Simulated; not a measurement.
# Zr(0001) / 1 layer Hf(0001) / Zr(0001): conductance against the length of the lead

Aim: how far does the length of the lead move the conductance of Zr(0001) / 1 layer Hf(0001) / Zr(0001), and what does each rung cost?

Method: plane-wave DFT, PBE, PAW files; ballistic transport by layer matching (Landauer), zero bias.

## 1. The starting structure

The cell holds 10 atoms: 9 Zr and 1 Hf. Cell: a = 3.232 Å, b = 3.232 Å, c = 25.635 Å, α = 90.0°, β = 90.0°, γ = 120.0°. It derives from Zr and Hf. Regions: lead, 9 atoms (9 Zr); films, 1 atom (1 Hf). The structure is stacked along c, and the current runs across the ab planes.

Coordinates:

```cif
data_structure
_symmetry_space_group_name_H-M 'P 1'
_symmetry_Int_Tables_number 1
_cell_length_a 3.2320
_cell_length_b 3.2320
_cell_length_c 25.6355
_cell_angle_alpha 90.000
_cell_angle_beta 90.000
_cell_angle_gamma 120.000
_cell_volume 231.91
loop_
_atom_site_label
_atom_site_type_symbol
_atom_site_fract_x
_atom_site_fract_y
_atom_site_fract_z
_atom_site_occupancy
Zr1 Zr 0.33333 0.66667 0.05019 1
Zr2 Zr 0.66667 0.33333 0.15058 1
Zr3 Zr 0.33333 0.66667 0.25097 1
Zr4 Zr 0.66667 0.33333 0.35136 1
Hf5 Hf 0.33333 0.66667 0.44981 1
Zr6 Zr 0.66667 0.33333 0.54825 1
Zr7 Zr 0.33333 0.66667 0.64864 1
Zr8 Zr 0.66667 0.33333 0.74903 1
Zr9 Zr 0.33333 0.66667 0.84942 1
Zr10 Zr 0.66667 0.33333 0.94981 1
```

## 2. Rung 3

This rung of a ladder sets the length of the lead to 9 layers. Energies from -0.27 to 0.27 eV in steps of 0.036 eV cover the slope of the Fermi function at 300 K, so the program can form a conductance.

File input.yaml:

```yaml
crystal:
  lattice:
    - [3.232, 0.0, 0.0]
    - [-1.616, 2.798994105, 0.0]
    - [0.0, 0.0, 25.6354602325]
  atoms:
    - { symbol: Zr, position: [0.3333333333, 0.6666666667, 0.0501941447] }
    - { symbol: Zr, position: [0.6666666667, 0.3333333333, 0.1505824341] }
    - { symbol: Zr, position: [0.3333333333, 0.6666666667, 0.2509707234] }
    - { symbol: Zr, position: [0.6666666667, 0.3333333333, 0.3513590128] }
    - { symbol: Hf, position: [0.3333333333, 0.6666666667, 0.4498058553] }
    - { symbol: Zr, position: [0.6666666667, 0.3333333333, 0.5482526978] }
    - { symbol: Zr, position: [0.3333333333, 0.6666666667, 0.6486409872] }
    - { symbol: Zr, position: [0.6666666667, 0.3333333333, 0.7490292766] }
    - { symbol: Zr, position: [0.3333333333, 0.6666666667, 0.8494175659] }
    - { symbol: Zr, position: [0.6666666667, 0.3333333333, 0.9498058553] }
kpoints:
  mp_grid: { grid: [11, 11, 2] }
hamiltonian:
  xc: pbe
scf:
  occupations: { method: fermi_dirac, width: 0.1 }
output:
  transmission:
    leads: [[0, 2]]
    kmesh: [18, 18]
    e_range: [-0.27, 0.27]
    de: 0.036
```

Started as:

```console
> dft run input.yaml --threads 4 --pin off --max-ram 8192MiB --backend cpu --events-out ev --progress --plain --runs-dir out
```

Numbers of over 12 decimals in the logs are rounded to 6 here.

The log of the run:

```text
Engine: dft, aarch64-unknown-linux-gnu
Pseudopotentials: kind: paw
Pseudopotential: Zr, paw, valence charge 12, recommended cutoff 420 eV (normal), Zr.paw
Pseudopotential: Hf, paw, valence charge 26, recommended cutoff 420 eV (normal), Hf.paw
Functional definition: PBE
  parameter kappa = 0.804
  parameter beta = 0.066725
  exchange = pbe_x(kappa = kappa, mu = beta*pi^2/3)
  correlation = pbe_c(beta = beta)
Crystal: 10 atoms, lattice volume = 231.907 Å³
Basis set: ecut = 420 eV, 4609 PW (Γ)
Bands: 81, of which v1, the nominal top of the filled ones, is band 67 counted from 1 (66 counted from 0)
Symmetry: 12 space group operations
Space group: P-6m2 (ITA 187), of the structure as read, at distance tolerance 6.1e-5 Å
k-points: 32 of 242 (time reversal used)
Non-local potential: Zr, projectors of the file, l = 0: 3, l = 1: 2, l = 2: 2, l = 3: 2
Non-local potential: Hf, projectors of the file, l = 0: 3, l = 1: 2, l = 2: 2, l = 3: 3
PAW form: soft (Blöchl's): semilocal exchange-correlation on the pseudo side does not see the compensation charge
PAW one-centre angular grid: Zr, 590 points (default); XC on 64 Gauss nodes
PAW one-centre angular grid: Hf, 590 points (default); XC on 64 Gauss nodes
Initial density: superposition of atomic densities (neutral atoms: chi_scale 0, normalization atom), corrected by the library's trained network
Initial wavefunctions: pseudopotential atomic-orbital guess
Functional: x = pbe(κ = 0.804, μ = 0.219515), c = pbe(β = 0.066725)
SCF iter   1: F=—  HF=-53376.042732 eV  |F-HF|=—  |Δ(HF+E_count)|=         —  Δρ=3.30e-3  dr2=5.72e-1  ethr=1.77e-3  ⟨swp⟩=5.2  Hψ=8287  notcnv=0
preconditioner: auto → Kerker (q_TF=auto, 2.490 Å⁻¹)  [metal: Δε(μ)=0.037 eV  Ē_g=5.284 eV  σ=0.100 eV  W_gap=0.09  n_scr=74 (ndim 8)  ℏωp=17.9 eV  f_vac=0.000  D(μ)=9.89/eV (n_scr^D=100)]
SCF iter   2: F=—  HF=-53376.043937 eV  |F-HF|=—  |Δ(HF+E_count)|=   1.21e-3  Δρ=1.75e-3  dr2=3.55e-2  ethr=4.27e-4  ⟨swp⟩=1.0  Hψ=3008  notcnv=0
SCF iter   3: F=—  HF=-53376.045064 eV  |F-HF|=—  |Δ(HF+E_count)|=   1.13e-3  Δρ=7.01e-4  dr2=3.84e-3  ethr=2.65e-5  ⟨swp⟩=1.0  Hψ=2594  notcnv=0
SCF iter   4: F=—  HF=-53376.045272 eV  |F-HF|=—  |Δ(HF+E_count)|=   2.08e-4  Δρ=1.37e-4  dr2=3.04e-4  ethr=2.86e-6  ⟨swp⟩=1.2  Hψ=2842  notcnv=0
SCF iter   5: F=—  HF=-53376.045274 eV  |F-HF|=—  |Δ(HF+E_count)|=   1.59e-6  Δρ=8.46e-5  dr2=3.11e-5  ethr=2.27e-7  ⟨swp⟩=2.2  Hψ=4302  notcnv=0
SCF iter   6: F=—  HF=-53376.045008 eV  |F-HF|=—  |Δ(HF+E_count)|=   2.66e-4  Δρ=2.80e-5  dr2=1.83e-6  ethr=2.32e-8  ⟨swp⟩=2.4  Hψ=4785  notcnv=0
SCF iter   7: F=—  HF=-53376.045009 eV  |F-HF|=—  |Δ(HF+E_count)|=   2.85e-7  Δρ=9.69e-6  dr2=2.17e-7  ethr=1.37e-9  ⟨swp⟩=2.1  Hψ=4895  notcnv=0
SCF iter   8: F=-53376.045009 eV  HF=-53376.045009 eV  |F-HF|=3.36e-8  |Δ(HF+E_count)|=   6.19e-8  Δρ=1.95e-6  dr2=4.03e-8  ethr=7.46e-11  ⟨swp⟩=2.7  Hψ=5230  notcnv=0
SCF 1 converged in 8 iterations: F = -53376.045009 eV  dr2 = 4.03e-8
  greatest PAW one-centre occupation: 0.999 electrons in one spin orbital (limit 2), on the Hf atom at site 4 (counted from 0), in its partial waves of l = 0
transmission: 160 of 1591 steps passed
transmission: 319 of 1591 steps passed
[...]
transmission: 1591 of 1591 steps passed
SCF converged after 8 iterations
Free energy (F): -53376.045009 eV
Harris-Foulkes:  -53376.045009 eV  (|F-HF|=3.36e-8)
Internal energy: -53375.705543 eV  (E = F + TS)
E sigma→0 (E₀):  -53375.875276 eV
Entropy (-TS):   -0.339465 eV (-33.947 meV/atom)
Fermi energy:    14.546200 eV
--- Per-component energies (eV) ---
  E_band       = -913.134449
  E_kinetic    = 3418.121183
  E_local      = -18690.457548  (includes V_loc(G=0)·N_el)
  E_nonlocal   = -519.546152
  E_hartree    = 8082.089569
  E_xc         = -1753.353225
  E_vxc        = -1982.264916  (∫ρ·V_xc dr)
  E_paw        = -33514.921593  (= ΣΔE_a)
  E_vpaw       = 696.856596  (= ΣTr[D̂ρ^β])
  E_aug_tail   = 0.000219  (compensation charges beyond the density's cutoff)
  E_ewald      = -10397.637995
  E_smearing   = -0.339465  (= −TS)
  E_closure    = -0.000000  (closes the sum)
  Σ components = -53376.045009   (vs F -53376.045009, Δ=0.00e0)
--- Band table (eV; the first three rows and the last of 32) ---
  k-point 0: bands = [... 63 lower, 15.2533, 15.2533, 15.2677, 15.2677, 15.2969, 15.2969, 15.3279, 15.3279, ... 10 higher]
  k-point 1: bands = [... 63 lower, 15.2421, 15.2421, 15.2593, 15.2593, 15.3385, 15.3385, 15.3563, 15.3563, ... 10 higher]
  k-point 2: bands = [... 63 lower, 14.9457, 14.9571, 14.9975, 15.1201, 15.1663, 15.2787, 15.4144, 15.4174, ... 10 higher]
  k-point 31: bands = [... 63 lower, 13.4353, 13.5094, 13.5773, 13.6178, 14.4942, 14.5034, 14.5958, 14.5974, ... 10 higher]
--- Transmission ---
  basis      : 85 plane waves across, 43 finite elements along
  points     : 37, standing for a mesh of 18 x 18
  filling    : by the input's occupations and mesh, since the crystals that have channels conduct as metals do. If one of these is a semiconductor, that mesh has misplaced its level
  energies   : 16 from -0.270000 to 0.270000 eV about the Fermi level, 0.036000 eV apart; the leads are filled to 0.000000 eV, and channels, transmission and decay are at 0.018000 eV
  crystal 0  : Zr2, at the sites [0, 2], period 5.1470 Å, over 23.16 Å; its Hamiltonian steps by up to 3.8 meV
    offset         : up to 0.0000 Å between an atom of the period and one for which it stands
    filled         : 44.1 meV under the level at which it is neutral
    channels       : 7.530864e-1 a spin
    conductance    : 6.0220e14 S/m² at 300 K; may be off by some 0.7 % by where its bands' edges are placed, 18.5 % from the k-mesh, 12.3 % from the distance to neutral
    slowest decay  : 0.0502 /Å at (0.2222, 0.1667)
  junction   : crystal 0 to crystal 0, -0.70 to 19.79 Å
    transmission   : 6.932306e-1 a spin
    conductance    : 5.5235e14 S/m² at 300 K (4.6849e14 on every other point, 5.5110e14 on every other energy)
    error estimate : 0.2 % from the energy spacing and 2.1 % from band edges of the leads and from resonances (wavevectors taken as independent; lower de), 16.7 % from the k-mesh, 3.0 % from the steps of its leads' Hamiltonians or their offsets (lay more layers), 12.0 % from the distance to neutral
    resistance     : 1.4901e-4 Ω µm² beyond half of each lead's own
```

The job ended after 67 s (4 threads of Arm Neoverse V2, shared host; peak memory 0.91 GiB).

Reading the cycles: dr2 is the Hartree energy of the density residual (eV), the measure of convergence; HF is the Harris–Foulkes estimate of the energy, which meets the free energy F at convergence.

This step gave:

```
free energy                                                                : -53376.0450 eV
energy at zero smearing                                                    : -53375.8753 eV
Fermi energy                                                               : 14.55 eV
cell area                                                                  : 9.046 Å²
step of the lead's potential                                               : 3.8 meV
ballistic conductance of the lead                                          : 6.02e14 S/m²
estimated errors of the lead's conductance                                 : 0.7, 18.5, 12.3 % (band edges, k-mesh, distance from neutral)
lead conductance per cell                                                  : 0.7031 G₀
conductance of the junction                                                : 5.52e14 S/m²
junction conductance per cell                                              : 0.6449 G₀
estimated errors of the junction's conductance                             : 0.2, 2.1, 16.7, 3, 12 % (energy step, band edges, k-mesh, leads' steps, distance from neutral)
area resistance that the stack adds (contact term taken off, spin by spin) : 0.1490 fΩ m²
```

Per spin. Transmission, zone mean against energy, zero at the Fermi level:

```tsv
energy (eV)	transmission, zone mean
-0.270	0.363
-0.234	0.331
-0.198	0.463
-0.162	0.476
-0.126	0.473
-0.090	0.482
-0.054	0.563
-0.018	0.583
0.018	0.693
0.054	0.736
0.090	0.778
0.126	0.901
0.162	0.903
0.198	0.957
0.234	0.874
0.270	0.980
```

Per spin. Table of open channels, zone mean, lead by energy, zero at the Fermi level:

```tsv
energy (eV)	open channels, zone mean, lead
-0.270	0.417
-0.234	0.343
-0.198	0.491
-0.162	0.519
-0.126	0.5
-0.090	0.5
-0.054	0.611
-0.018	0.630
0.018	0.753
0.054	0.796
0.090	0.833
0.126	0.981
0.162	1
0.198	1.11
0.234	1.06
0.270	1.17
```

Transmission over k1 and k2. At -0.0180 eV from the Fermi level (the log's summary may quote the solved energy on the other side of it).

Ten even steps from '0' (0.00) to '9' (1.97):
```
000005000000999990
000000000000998899
000000000000098089
900000000000099889
950000000000059999
000000999900000099
000000999990000000
000000999999000000
000000999099900000
000000099999900000
000000009999900000
099000000999900000
999995000000000005
998899000000000000
098089000000000000
099889900000000000
009999900000050000
000099000000099000
```
Columns: k1 (b1) from -0.5 to 0.444; rows upwards: k2 (b2) from -0.5 to 0.444.

The lead's potential steps by 3.8 meV from period to period, small in itself. The program estimates the junction's conductance to 17 % from the k-mesh, 12 % from the leads' distance from neutral and 3 % from their steps.

By hand: 1/G − 1/G_lead = 1/0.5524 − 1/0.6022 = 0.150 fΩ m² with G in 10¹⁵ S/m².

## 3. Rung 4

This rung of a ladder sets the length of the lead to 13 layers.

System of this step: Zr(0001) / 1 layer Hf(0001) / Zr(0001). The cell holds 14 atoms: 13 Zr and 1 Hf. Cell: a = 3.232 Å, b = 3.232 Å, c = 35.929 Å, α = 90.0°, β = 90.0°, γ = 120.0°. It derives from Zr and Hf. Regions: lead, 13 atoms (13 Zr); films, 1 atom (1 Hf). The structure is stacked along c, and the current runs across the ab planes.

File input.yaml:

```yaml
crystal:
  lattice:
    - [3.232, 0.0, 0.0]
    - [-1.616, 2.798994105, 0.0]
    - [0.0, 0.0, 35.9294602325]
  atoms:
    - { symbol: Zr, position: [0.3333333333, 0.6666666667, 0.0358132294] }
    - { symbol: Zr, position: [0.6666666667, 0.3333333333, 0.1074396881] }
    - { symbol: Zr, position: [0.3333333333, 0.6666666667, 0.1790661468] }
    - { symbol: Zr, position: [0.6666666667, 0.3333333333, 0.2506926055] }
    - { symbol: Zr, position: [0.3333333333, 0.6666666667, 0.3223190642] }
    - { symbol: Zr, position: [0.6666666667, 0.3333333333, 0.3939455229] }
    - { symbol: Hf, position: [0.3333333333, 0.6666666667, 0.4641867706] }
    - { symbol: Zr, position: [0.6666666667, 0.3333333333, 0.5344280184] }
    - { symbol: Zr, position: [0.3333333333, 0.6666666667, 0.6060544771] }
    - { symbol: Zr, position: [0.6666666667, 0.3333333333, 0.6776809358] }
    - { symbol: Zr, position: [0.3333333333, 0.6666666667, 0.7493073945] }
    - { symbol: Zr, position: [0.6666666667, 0.3333333333, 0.8209338532] }
    - { symbol: Zr, position: [0.3333333333, 0.6666666667, 0.8925603119] }
    - { symbol: Zr, position: [0.6666666667, 0.3333333333, 0.9641867706] }
kpoints:
  mp_grid: { grid: [11, 11, 1] }
hamiltonian:
  xc: pbe
scf:
  occupations: { method: fermi_dirac, width: 0.1 }
output:
  transmission:
    leads: [[0, 2]]
    kmesh: [18, 18]
    e_range: [-0.27, 0.27]
    de: 0.036
```

The log of the run:

```text
[...]
Crystal: 14 atoms, lattice volume = 325.030 Å³
Basis set: ecut = 420 eV, 6493 PW (Γ)
Bands: 110, of which v1, the nominal top of the filled ones, is band 91 counted from 1 (90 counted from 0)
Symmetry: 12 space group operations
[...]
k-points: 16 of 121 (time reversal used)
[...]
--- Transmission ---
  basis      : 85 plane waves across, 59 finite elements along
  points     : 37, standing for a mesh of 18 x 18
[...]
filled         : 46.8 meV under the level at which it is neutral
    channels       : 7.530864e-1 a spin
[...]
slowest decay  : 0.0525 /Å at (0.2222, 0.1667)
  junction   : crystal 0 to crystal 0, -0.70 to 30.08 Å
    transmission   : 6.919976e-1 a spin
[...]
resistance     : 1.5051e-4 Ω µm² beyond half of each lead's own
[key lines of the parts left out:]
SCF converged after 8 iterations
Free energy (F): -70111.452705 eV
Fermi energy:    14.380266 eV
```

Run time: 73 s. Hardware: 4 threads; peak memory 1.2 GiB; 3.4 min of CPU time.

Numbers from this step:

```yaml
free_energy: -70111.4527 eV
energy_at_zero_smearing: -70111.2126 eV
fermi_energy: 14.38 eV
step_of_the_lead_s_potential: 0.1 meV
ballistic_conductance_of_the_lead: 6.00e14 S/m²
estimated_errors_of_the_lead_s_conductance: 0, 18.7, 12.8 % (band edges, k-mesh, distance from neutral)
lead_conductance_per_cell: 0.7010 G₀
conductance_of_the_junction: 5.51e14 S/m²
junction_conductance_per_cell: 0.6430 G₀
estimated_errors_of_the_junction_s_conductance: 0.5, 1.6, 17.2, 0.1, 12.6 % (energy step, band edges, k-mesh, leads' steps, distance from neutral)
area_resistance_that_the_stack_adds_contact_term_taken_off_spin_by_spin: 0.1505 fΩ m²
```

[end of part 1 of 2]

[Logs are printed without paths, hosts, clocks, repeated set-up lines and the standing remarks that a program may print on its own settings, such as how far it seeks lower states.]

[Hosts, paths, dates, database ids (printed as entryN), source tags and the programs' standing remarks are cut or masked in the printed files.]
